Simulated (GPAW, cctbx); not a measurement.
## Reading charge transfer from structure factors

monoclinic ZrO2, P2_1/c (no. 14), a = 5.1701 Å, b = 5.2418 Å, c = 5.3531 Å, α = 90.00°, β = 99.65°, γ = 90.00°.

```
atom  mult.       x       y       z
 Zr1      4  0.2760  0.0440  0.2100
  O1      4  0.0662  0.3291  0.3480
  O2      4  0.4506  0.7570  0.4764
```

The start was typed in with rough parameters and relaxed.

Absolute values of the static structure factors of the conventional cell from DFT (PBE, GPAW) against free spherical atoms, in electrons:

| hkl | d (Å) | free atoms | crystal |
| --- | --- | --- | --- |
| 100 | 5.097 | 24.81 | 24.75 |
| 011 | 3.719 | 39.31 | 39.70 |
| 110 | 3.654 | 38.45 | 38.50 |
| -1 1 1 | 3.189 | 121.16 | 121.22 |
| 111 | 2.848 | 113.79 | 112.86 |
| 002 | 2.639 | 97.17 | 96.15 |
| 020 | 2.621 | 72.73 | 70.18 |
| 200 | 2.549 | 85.83 | 83.44 |
| -1 0 2 | 2.522 | 39.83 | 37.30 |
| 012 | 2.357 | 4.64 | 3.91 |

**Question.** Which way does charge move, and which reflections show it best?

Project each element's phase sum on the total phase. At low angle |F| should rise if density moves to atoms that scatter in phase and fall if it moves to atoms that scatter against it.

| hkl | Zr in phase | O in phase | change (e) | (%) |
| --- | --- | --- | --- | --- |
| 100 | +0.6 | +0.2 | -0.06 | -0.2 |
| 011 | +1.0 | +0.9 | +0.39 | +1.0 |
| 110 | +1.1 | +0.2 | +0.06 | +0.1 |
| -1 1 1 | +3.5 | +0.6 | +0.06 | +0.1 |
| 111 | +3.8 | -1.8 | -0.93 | -0.8 |
| 002 | +3.5 | -2.5 | -1.02 | -1.1 |
| 020 | +3.4 | -6.2 | -2.56 | -3.5 |
| 200 | +3.8 | -5.9 | -2.38 | -2.8 |

Low-angle reflections that set elements apart and change by more than 0.05 e: 100, 110, -1 1 1, 111, 002, 020 and 200. The real-space density gives Voronoi charges Zr +0.55, O -0.28 e. The signs that these charges predict hold for 100, 111, 002, 020 and 200 and fail for 110 and -1 1 1, so the simple rule can't give the direction here. The reflections see the density near the nuclei and the atoms' change of size and shape; Voronoi cells count what crosses the midplanes.

Wall times of the underlying runs (ZrO2), on shared hosts:

| program | run | level | atoms | k-mesh | cutoff | hardware | wall time |
| --- | --- | --- | --- | --- | --- | --- | --- |
| GPAW | relaxation | PBE | 12 | 4×4×4 | 900 eV | 8 MPI ranks of Arm Neoverse N1 | 32 min |
| GPAW | SCF and density | PBE | 12 | 4×4×4 | 550 eV | 8 MPI ranks of Arm Neoverse N1 | 2.5 min |
| cctbx | structure factors | – | – | – | – | 1 thread of Arm Neoverse N1 | 0.52 s |

Each time is that of one step. Some steps read the files of earlier runs, which need not all be listed here.

[Outputs are excerpts: Python notices, other lines and further rows are left out; steps that failed or that the build refused (PBEsol, TPSS) are not shown.]

[Logs are printed without paths, hosts, clocks, repeated set-up lines and the standing remarks that a program may print on its own settings, such as how far it seeks lower states.]
